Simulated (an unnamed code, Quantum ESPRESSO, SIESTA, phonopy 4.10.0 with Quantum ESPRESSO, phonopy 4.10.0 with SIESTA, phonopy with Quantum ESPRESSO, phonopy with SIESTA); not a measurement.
**BaY (Pm-3m): what a setting does to phonons from forces**

Aim: how the phonons of BaY (Pm-3m) from displaced cells move with one setting.

Main program and level: Quantum ESPRESSO 7.5; DFT LDA, plane waves, GBRV ultrasoft pseudopotentials (first level).

This is a report of a sequence of runs, with most program output left out.

The structure was built from a prototype and need not be the compound's stable phase.

## Step 1: The starting structure

Symmetry: Pm-3m, No. 221, cubic system. The conventional cell has a = 4.636 Å, b = 4.636 Å, c = 4.636 Å, α = 90.00°, β = 90.00°, γ = 90.00°. Ba has 8 Y at 4.01 Å nearest. Nearest to Y lie 8 Ba at 4.01 Å. Farther neighbours are not listed.

## Step 2: A first look

A cheap run with smearing and empty bands tells whether the crystal has a gap, which sets the smearing width and the k meshes later on.

This step: DFT LDA, scalar-relativistic, plane waves, PAW; PAW set soft_1 (unnamed code).

Input file input.yaml:

```yaml
crystal:
  lattice:
    - [4.63602, 0.0, 0.0]
    - [0.0, 4.63602, 0.0]
    - [0.0, 0.0, 4.63602]
  atoms:
    - { symbol: Ba, position: [0.0, 0.0, 0.0] }
    - { symbol: "Y", position: [0.5, 0.5, 0.5] }
kpoints:
  mp_grid: { grid: [4, 4, 4] }
hamiltonian:
  xc: lda
  pseudopotentials: { kind: paw, paw: { folder: soft_1 }, xc_functional: pbe }
scf:
  occupations: { method: gaussian, width: 0.1 }
output:
  forces: true
  stress: true
  eigenvalues: true
```

Started as:

```bash
$ dft run input.yaml --threads 2 --pin off --max-ram 5120MiB --backend cpu --events-out ev --progress --plain --runs-dir out
```

It took 0.55 s on 2 threads of Arm Neoverse V2, shared host; peak memory 0.3 GiB; 0.98 s of CPU time.

Numbers from this step:

```
pressure          : -3.761 GPa
volume per atom   : 49.82 Å³
gap on the k-mesh : 0 eV
```

No gap opens on this mesh, so smearing is kept; the start stands at -3.8 GPa.

## Step 3: The level's own cell, Quantum ESPRESSO LDA

A level has its own equilibrium cell, which is sought here; levels that aren't relaxed below take the first one's cell. Plane waves with GBRV ultrasoft potentials: the basis doesn't move with the atoms and converges with the cutoff.

This step: DFT LDA, plane waves, GBRV ultrasoft pseudopotentials (Quantum ESPRESSO 7.5).

Input file relax.py:

```python
import os
import numpy as np
from ase.io import read, write
from ase.calculators.espresso import Espresso, EspressoProfile
from ase.constraints import FixSymmetry
from ase.optimize import BFGS
from ase.filters import FrechetCellFilter

def calculator(label):
    return Espresso(profile=EspressoProfile(command='mpirun -n 2 pw.x -nk 2', pseudo_dir=os.path.abspath('pseudo')), directory=label,
                    pseudopotentials={'Ba': 'Ba.upf', 'Y': 'Y.upf'}, kpts=(10, 10, 10),
                    input_data=dict(ecutwfc=54.0, ecutrho=324.0, occupations='smearing', smearing='fd', degauss=0.00735, conv_thr=1e-10,
                                    mixing_beta=0.7, electron_maxstep=200, tprnfor=True, tstress=True))

atoms = read('POSCAR')
atoms.set_constraint(FixSymmetry(atoms, symprec=1e-3))
atoms.calc = calculator('relax')
opt = BFGS(FrechetCellFilter(atoms), trajectory='relax.traj')
if not opt.run(fmax=0.002, steps=80):
    raise RuntimeError('relaxation not converged')
print('cell', atoms.cell.cellpar().round(4), 'volume per atom', round(atoms.get_volume() / len(atoms), 4))
```

Input file POSCAR:

```
Ba Y 
 1.0000000000000000
     4.6360200000000003    0.0000000000000000    0.0000000000000000
     0.0000000000000000    4.6360200000000003    0.0000000000000000
     0.0000000000000000    0.0000000000000000    4.6360200000000003
 Ba  Y  
   1   1
Direct
  0.0000000000000000  0.0000000000000000  0.0000000000000000
  0.4999999999999999  0.4999999999999999  0.4999999999999999
```

Started as:

```bash
$ python relax.py
```

Hardware: 2 MPI ranks.

Step by step:

| step | energy less that of the first step (eV) | volume (Å³) |
| --- | --- | --- |
| 1 | 0.0000 | 99.64 |
| 2 | -0.0580 | 97.13 |
| 3 | -0.3194 | 72.42 |
| 4 | -0.3338 | 76.81 |
| 5 | -0.3340 | 76.20 |

```csv
"conventional cell, symmetrised",before,after,change
a (Å),4.636,4.239,-8.6 %
b (Å),4.636,4.239,-8.6 %
c (Å),4.636,4.239,-8.6 %
volume (Å³/atom),49.82,38.10,-23.5 %
```

Final coordinates:

```cif
data_structure
_symmetry_space_group_name_H-M 'P 1'
_symmetry_Int_Tables_number 1
_cell_length_a 4.2395
_cell_length_b 4.2395
_cell_length_c 4.2395
_cell_angle_alpha 90.000
_cell_angle_beta 90.000
_cell_angle_gamma 90.000
_cell_volume 76.20
loop_
_atom_site_label
_atom_site_type_symbol
_atom_site_fract_x
_atom_site_fract_y
_atom_site_fract_z
_atom_site_occupancy
Ba1 Ba 0.00000 0.00000 0.00000 1
Y2 Y 0.50000 0.50000 0.50000 1
```

Numbers from this step:

```yaml
volume_per_atom: 38.10 Å³
```

The cutoff is raised for this step, since the stress converges more slowly than the forces and a low one would shrink the cell.

## Step 4: Forces on displaced atoms, Quantum ESPRESSO LDA (own cell)

At the zone centre all cells move alike, so single atoms of the unit cell are moved, by 0.02 Å along the few directions that symmetry leaves unlike. A plane-wave run of another program serves as the yardstick of the series.

Input file forces.py:

```python
import os
import numpy as np
from ase.io import read, write
from ase.calculators.espresso import Espresso, EspressoProfile
from glob import glob

def calculator(label):
    return Espresso(profile=EspressoProfile(command='mpirun -n 2 pw.x -nk 2', pseudo_dir=os.path.abspath('pseudo')), directory=label,
                    pseudopotentials={'Ba': 'Ba.upf', 'Y': 'Y.upf'}, kpts=(10, 10, 10),
                    input_data=dict(ecutwfc=40.0, ecutrho=240.0, occupations='smearing', smearing='fd', degauss=0.00735, conv_thr=1e-10,
                                    mixing_beta=0.7, electron_maxstep=200, tprnfor=True, tstress=False))

forces = []
for name in sorted(glob('POSCAR-*')):
    atoms = read(name, format='vasp')
    atoms.calc = calculator(name.replace('POSCAR', 'disp'))
    forces.append(atoms.get_forces())
    print(name, 'energy', round(atoms.get_potential_energy(), 6), 'eV  largest force', round(float(abs(forces[-1]).max()), 5), 'eV/A', flush=True)
np.save('forces.npy', np.array(forces))
```

Input file POSCAR:

```
Ba Y 
 1.0000000000000000
     4.2394788999999999    0.0000000000000000    0.0000000000000000
     0.0000000000000000    4.2394788999999999    0.0000000000000000
     0.0000000000000000    0.0000000000000000    4.2394788999999999
 Ba  Y  
   1   1
Direct
  0.0000000000000000  0.0000000000000000  0.0000000000000000
  0.5000000000000000  0.5000000000000000  0.5000000000000000
```

Input file displace.py:

```python
import phonopy
from phonopy.interface.calculator import read_crystal_structure, write_supercells_with_displacements

cell, info = read_crystal_structure('POSCAR', interface_mode='vasp')
ph = phonopy.Phonopy(cell, supercell_matrix=[1, 1, 1], primitive_matrix='P')
ph.generate_displacements(distance=0.02)
write_supercells_with_displacements('vasp', ph.supercell, ph.supercells_with_displacements)
ph.save('phonopy_disp.yaml')
print(len(ph.supercells_with_displacements), 'displaced supercells of', len(ph.supercell), 'atoms')
```

Started as:

```bash
$ python displace.py
$ python forces.py
```

The largest force component is 0.043 eV/Å. The forces are taken at 40 Ry, well under the cutoff of the relaxation, so they carry a larger basis error.

## Step 5: From forces to phonons, Quantum ESPRESSO LDA (own cell)

Forces over shifts give the constants, symmetry fills in the rest, and the drift of the forces is removed so that the acoustic modes vanish at Γ.

Input file phonons.py:

```python
import numpy as np
import phonopy

ph = phonopy.load('phonopy_disp.yaml', produce_fc=False, is_nac=False)
f = np.load('forces.npy')
ph.forces = f - f.mean(axis=1, keepdims=True)
ph.produce_force_constants()
ph.symmetrize_force_constants()
ph.run_qpoints([[0, 0, 0]])
print('THz', np.round(ph.qpoints.frequencies[0], 3))
ph.set_irreps([0, 0, 0], degeneracy_tolerance=0.05)
ph.show_irreps()
```

Started as:

```bash
$ python phonons.py
```

Numbers from this step:

```yaml
highest_optical_zone_centre_mode_no_lo_to_term: 103.8 cm⁻¹
lowest_optical_zone_centre_mode: 103.8 cm⁻¹
```

No LO-TO term; unit eigenvectors of the mass-weighted matrix. Modes at Γ, with each element's share of the kinetic energy:

```csv
mode,frequency (cm⁻¹),symmetry,Ba %,Y %
1,0.0,T1u,61,39
2,0.0,T1u,61,39
3,0.0,T1u,61,39
4,103.8,T1u,39,61
5,103.8,T1u,39,61
6,103.8,T1u,39,61
```

Displacements in mode 4 (103.8 cm⁻¹), the largest set to 1:
```
Ba1  0.00 -0.65  0.00
Y2   0.00  1.00  0.00
```

The lowest optical mode at Γ lies at 104 cm⁻¹.

## Step 6: Displaced cells, cutoff 600 Ry

The cutoff sets the plane-wave basis or, with atomic orbitals, the real-space grid on which the energy ripples as atoms move; second derivatives magnify both errors, so it is scanned. Strictly confined atomic orbitals (DZP) keep the basis small; forces then carry an error of the basis and a ripple from the real-space grid.

This step: DFT LDA, numerical atomic orbitals (DZP), PseudoDojo norm-conserving pseudopotentials converted to PSML (SIESTA 5.4.2).

Input file forces.py:

```python
import os
import numpy as np
from ase.io import read, write
from ase.units import Rydberg
from ase.calculators.siesta import Siesta
from ase.calculators.siesta.parameters import Species
from glob import glob

def calculator(label):
    return Siesta(label='siesta', directory=label, command='mpirun -n 2 siesta < PREFIX.fdf > PREFIX.out', xc='PW92', basis_set='DZP',
                  energy_shift=0.002 * Rydberg, mesh_cutoff=600 * Rydberg, spin='non-polarized', pseudo_path=os.path.abspath('pseudo'), symlink_pseudos=True,
                  species=[Species(symbol=e, basis_set='DZP', pseudopotential=e + '.psml') for e in ['Ba', 'Y']],
                  fdf_arguments={'kgrid.MonkhorstPack': ['10 0 0 0.0', '0 10 0 0.0', '0 0 10 0.0'], 'SCF.DM.Tolerance': 1e-6, 'MaxSCFIterations': 200, 'SCF.MustConverge': True,
                                 'ElectronicTemperature': '0.1 eV', 'SCF.Mixer.Weight': 0.2, 'SCF.Mixer.History': 8, 'Diag.ParallelOverK': True})

forces = []
for name in sorted(glob('POSCAR-*')):
    atoms = read(name, format='vasp')
    atoms.calc = calculator(name.replace('POSCAR', 'disp'))
    forces.append(atoms.get_forces())
    print(name, 'energy', round(atoms.get_potential_energy(), 6), 'eV  largest force', round(float(abs(forces[-1]).max()), 5), 'eV/A', flush=True)
np.save('forces.npy', np.array(forces))
```

POSCAR is that of step 4.

displace.py is that of step 4.

Started as:

```bash
$ python displace.py
$ python forces.py
```

The largest force component is 0.074 eV/Å.

## Step 7: From forces to phonons, cutoff 600 Ry

phonons.py is that of step 5.

Started as:

```bash
$ python phonons.py
```

The highest optical mode goes from 104 cm⁻¹ in the first run to 137 cm⁻¹ in the same cell.

## Step 8: Side by side: Quantum ESPRESSO LDA GBRV ultrasoft 40 (own cell) and SIESTA LDA DZP, grid 600 Ry

Both runs label their modes, so like is set beside like.

Worked out from the results:

```yaml
root_mean_square_difference: 33.18 cm⁻¹
largest_difference: 33.18 cm⁻¹
```

Optical modes, paired by symmetry label. Frequencies side by side, by row:

```
q (reciprocal lattice)  mode  Quantum ESPRESSO LDA GBRV ultrasoft 40 (own cell) (cm⁻¹)  SIESTA LDA DZP, grid 600 Ry (cm⁻¹)
                 0 0 0     4                                                     103.8                               136.9
                 0 0 0     5                                                     103.8                               136.9
                 0 0 0     6                                                     103.8                               136.9
```

The largest difference on the solved modes is 33.2 cm⁻¹, 32 % of the first level's highest frequency, on a mode that goes from 104 to 137 cm⁻¹.

## Step 9: Displaced cells, cutoff 80 Ry

forces.py: that of step 6 with these lines changed.

```diff
@@ -10,3 +10,3 @@
     return Siesta(label='siesta', directory=label, command='mpirun -n 2 siesta < PREFIX.fdf > PREFIX.out', xc='PW92', basis_set='DZP',
-                  energy_shift=0.002 * Rydberg, mesh_cutoff=600 * Rydberg, spin='non-polarized', pseudo_path=os.path.abspath('pseudo'), symlink_pseudos=True,
+                  energy_shift=0.002 * Rydberg, mesh_cutoff=80 * Rydberg, spin='non-polarized', pseudo_path=os.path.abspath('pseudo'), symlink_pseudos=True,
                   species=[Species(symbol=e, basis_set='DZP', pseudopotential=e + '.psml') for e in ['Ba', 'Y']],
```

POSCAR is that of step 6.

displace.py is that of step 6.

Started as:

```bash
$ python displace.py
$ python forces.py
```

The largest force component is 0.074 eV/Å.

## Step 10: From forces to phonons, cutoff 80 Ry

phonons.py is that of step 7.

Started as:

```bash
$ python phonons.py
```

The highest optical mode goes from 104 cm⁻¹ in the first run to 135 cm⁻¹ in the same cell.

## Step 11: Side by side: Quantum ESPRESSO LDA GBRV ultrasoft 40 (own cell) and SIESTA LDA DZP, grid 80 Ry

Worked out from the results:

```yaml
root_mean_square_difference: 31.14 cm⁻¹
largest_difference: 31.14 cm⁻¹
```

Optical modes, paired by symmetry label. Frequencies side by side, by row:

```
q (reciprocal lattice)  mode  Quantum ESPRESSO LDA GBRV ultrasoft 40 (own cell) (cm⁻¹)  SIESTA LDA DZP, grid 80 Ry (cm⁻¹)
                 0 0 0     4                                                     103.8                              134.9
                 0 0 0     5                                                     103.8                              134.9
                 0 0 0     6                                                     103.8                              134.9
```

The largest difference on the solved modes is 31.1 cm⁻¹, 30 % of the first level's highest frequency, on a mode that goes from 104 to 135 cm⁻¹.

## Step 12: Displaced cells, cutoff 150 Ry

forces.py: that of step 9 with these lines changed.

```diff
@@ -10,3 +10,3 @@
     return Siesta(label='siesta', directory=label, command='mpirun -n 2 siesta < PREFIX.fdf > PREFIX.out', xc='PW92', basis_set='DZP',
-                  energy_shift=0.002 * Rydberg, mesh_cutoff=80 * Rydberg, spin='non-polarized', pseudo_path=os.path.abspath('pseudo'), symlink_pseudos=True,
+                  energy_shift=0.002 * Rydberg, mesh_cutoff=150 * Rydberg, spin='non-polarized', pseudo_path=os.path.abspath('pseudo'), symlink_pseudos=True,
                   species=[Species(symbol=e, basis_set='DZP', pseudopotential=e + '.psml') for e in ['Ba', 'Y']],
```

POSCAR is that of step 9.

displace.py is that of step 9.

Started as:

```bash
$ python displace.py
$ python forces.py
```

The largest force component is 0.075 eV/Å.

## Step 13: Force constants by phonopy, cutoff 150 Ry

phonons.py is that of step 10.

Started as:

```bash
$ python phonons.py
```

The highest optical mode goes from 104 cm⁻¹ in the first run to 137 cm⁻¹ in the same cell.

## Step 14: Side by side: Quantum ESPRESSO LDA GBRV ultrasoft 40 (own cell) and SIESTA LDA DZP, grid 150 Ry

Worked out from the results:

| Property | Result |
| --- | --- |
| root-mean-square difference | 33.37 cm⁻¹ |
| largest difference | 33.37 cm⁻¹ |

Optical modes, paired by symmetry label. Frequencies side by side, by row:

```csv
q (reciprocal lattice),mode,Quantum ESPRESSO LDA GBRV ultrasoft 40 (own cell) (cm⁻¹),"SIESTA LDA DZP, grid 150 Ry (cm⁻¹)"
0 0 0,4,103.8,137.1
0 0 0,5,103.8,137.1
0 0 0,6,103.8,137.1
```

The largest difference on the solved modes is 33.4 cm⁻¹, 32 % of the first level's highest frequency, on a mode that goes from 104 to 137 cm⁻¹.

## Step 15: Displaced cells, cutoff 250 Ry

forces.py: that of step 12 with these lines changed.

```diff
@@ -10,3 +10,3 @@
     return Siesta(label='siesta', directory=label, command='mpirun -n 2 siesta < PREFIX.fdf > PREFIX.out', xc='PW92', basis_set='DZP',
-                  energy_shift=0.002 * Rydberg, mesh_cutoff=150 * Rydberg, spin='non-polarized', pseudo_path=os.path.abspath('pseudo'), symlink_pseudos=True,
+                  energy_shift=0.002 * Rydberg, mesh_cutoff=250 * Rydberg, spin='non-polarized', pseudo_path=os.path.abspath('pseudo'), symlink_pseudos=True,
                   species=[Species(symbol=e, basis_set='DZP', pseudopotential=e + '.psml') for e in ['Ba', 'Y']],
```

POSCAR is that of step 12.

displace.py is that of step 12.

Started as:

```bash
$ python displace.py
$ python forces.py
```

The largest force component is 0.075 eV/Å.

## Step 16: Force constants by phonopy, cutoff 250 Ry

phonons.py is that of step 13.

Started as:

```bash
$ python phonons.py
```

The highest optical mode goes from 104 cm⁻¹ in the first run to 137 cm⁻¹ in the same cell.

## Step 17: The two compared: Quantum ESPRESSO LDA GBRV ultrasoft 40 (own cell) and SIESTA LDA DZP, grid 250 Ry

Worked out from the results:

```yaml
root_mean_square_difference: 33.23 cm⁻¹
largest_difference: 33.23 cm⁻¹
```

Optical modes, paired by symmetry label. Frequencies side by side, by row:

| q (reciprocal lattice) | mode | Quantum ESPRESSO LDA GBRV ultrasoft 40 (own cell) (cm⁻¹) | SIESTA LDA DZP, grid 250 Ry (cm⁻¹) |
| --- | --- | --- | --- |
| 0 0 0 | 4 | 103.8 | 137 |
| 0 0 0 | 5 | 103.8 | 137 |
| 0 0 0 | 6 | 103.8 | 137 |

The largest difference on the solved modes is 33.2 cm⁻¹, 32 % of the first level's highest frequency, on a mode that goes from 104 to 137 cm⁻¹.

## Step 18: Displaced cells, cutoff 400 Ry

forces.py: that of step 15 with these lines changed.

```diff
@@ -10,3 +10,3 @@
     return Siesta(label='siesta', directory=label, command='mpirun -n 2 siesta < PREFIX.fdf > PREFIX.out', xc='PW92', basis_set='DZP',
-                  energy_shift=0.002 * Rydberg, mesh_cutoff=250 * Rydberg, spin='non-polarized', pseudo_path=os.path.abspath('pseudo'), symlink_pseudos=True,
+                  energy_shift=0.002 * Rydberg, mesh_cutoff=400 * Rydberg, spin='non-polarized', pseudo_path=os.path.abspath('pseudo'), symlink_pseudos=True,
                   species=[Species(symbol=e, basis_set='DZP', pseudopotential=e + '.psml') for e in ['Ba', 'Y']],
```

POSCAR is that of step 15.

displace.py is that of step 15.

Started as:

```bash
$ python displace.py
$ python forces.py
```

The largest force component is 0.074 eV/Å.

## Step 19: From forces to phonons, cutoff 400 Ry

phonons.py is that of step 16.

Started as:

```bash
$ python phonons.py
```

The highest optical mode goes from 104 cm⁻¹ in the first run to 137 cm⁻¹ in the same cell.

## Step 20: Side by side: Quantum ESPRESSO LDA GBRV ultrasoft 40 (own cell) and SIESTA LDA DZP, grid 400 Ry

Numbers from this step:

* root-mean-square difference: 33.03 cm⁻¹
* largest difference: 33.03 cm⁻¹

Optical modes, paired by symmetry label. Frequencies side by side, by row:

| q (reciprocal lattice) | mode | Quantum ESPRESSO LDA GBRV ultrasoft 40 (own cell) (cm⁻¹) | SIESTA LDA DZP, grid 400 Ry (cm⁻¹) |
| --- | --- | --- | --- |
| 0 0 0 | 4 | 103.8 | 136.8 |
| 0 0 0 | 5 | 103.8 | 136.8 |
| 0 0 0 | 6 | 103.8 | 136.8 |

The largest difference on the solved modes is 33.0 cm⁻¹, 32 % of the first level's highest frequency, on a mode that goes from 104 to 137 cm⁻¹.

## Step 21: The ladder

Results are set side by side.

Optical modes at the zone centre, no LO-TO term. Levels:

```csv
level,volume (Å³/atom),highest (cm⁻¹),median (cm⁻¹),lowest optical (cm⁻¹),imaginary modes
Quantum ESPRESSO LDA GBRV ultrasoft 40 (own cell),38.1,103.8,103.8,103.8,0
"SIESTA LDA DZP, grid 600 Ry",38.1,136.9,136.9,136.9,0
"SIESTA LDA DZP, grid 80 Ry",38.1,134.9,134.9,134.9,0
"SIESTA LDA DZP, grid 150 Ry",38.1,137.1,137.1,137.1,0
"SIESTA LDA DZP, grid 250 Ry",38.1,137,137,137,0
"SIESTA LDA DZP, grid 400 Ry",38.1,136.8,136.8,136.8,0
```

The highest mode spans 103.8 to 137.1 cm⁻¹ over the rows.

## Step 22: Results

* space group after relaxation: Pm-3m
* highest and lowest optical mode, Quantum ESPRESSO LDA GBRV ultrasoft 40 (own cell): 104 and 104 cm⁻¹
* highest and lowest optical mode, SIESTA LDA DZP, grid 600 Ry: 137 and 137 cm⁻¹
* highest and lowest optical mode, SIESTA LDA DZP, grid 80 Ry: 135 and 135 cm⁻¹
* highest and lowest optical mode, SIESTA LDA DZP, grid 150 Ry: 137 and 137 cm⁻¹
* highest and lowest optical mode, SIESTA LDA DZP, grid 250 Ry: 137 and 137 cm⁻¹
* highest and lowest optical mode, SIESTA LDA DZP, grid 400 Ry: 137 and 137 cm⁻¹
* highest optical zone-centre mode (no LO-TO term) (first level): 103.8 cm⁻¹

Beside grid 600 Ry, grid 150 Ry, grid 250 Ry and grid 400 Ry hold all modes within the tolerance of 1 cm⁻¹, while grid 80 Ry moves one by 2.0 cm⁻¹. Against the plane-wave reference grid 600 Ry misses by 32 % of its highest frequency (root mean square), an offset that the series doesn't resolve (program, basis, potentials). With Quantum ESPRESSO LDA the optical modes of BaY at the zone centre lie at 104 cm⁻¹, so it is stable at Γ. No row of the table has an imaginary mode at the zone centre; other wavevectors were not solved. All members share one cell. These are harmonic frequencies at zero temperature: anharmonic shifts and linewidths and thermal expansion are left out. Spin-orbit coupling is left out, which can matter for the heavy elements here. In a metal the frequencies hang on the k mesh and the smearing, most of all near Kohn anomalies. The runs are without spin polarisation, although the cell has an odd electron count or an open d or f shell, so a magnetic state was not tested. The unnamed code's run uses PAW files made for PBE under another functional. The structure is a hypothetical one, built on a prototype. The electrons are smeared by 0.1 eV in the forces, which acts like an electron temperature; in a metal or semimetal, modes can move by several per cent with it and with the k mesh.

[Host names and launcher messages were left out of these logs when they were recorded.]

[Logs are printed without paths, hosts, clocks, repeated set-up lines and the standing remarks that a program may print on its own settings, such as how far it seeks lower states.]

[Hosts, paths, dates, database ids (printed as entryN), source tags and the programs' standing remarks are cut or masked in the printed files.]
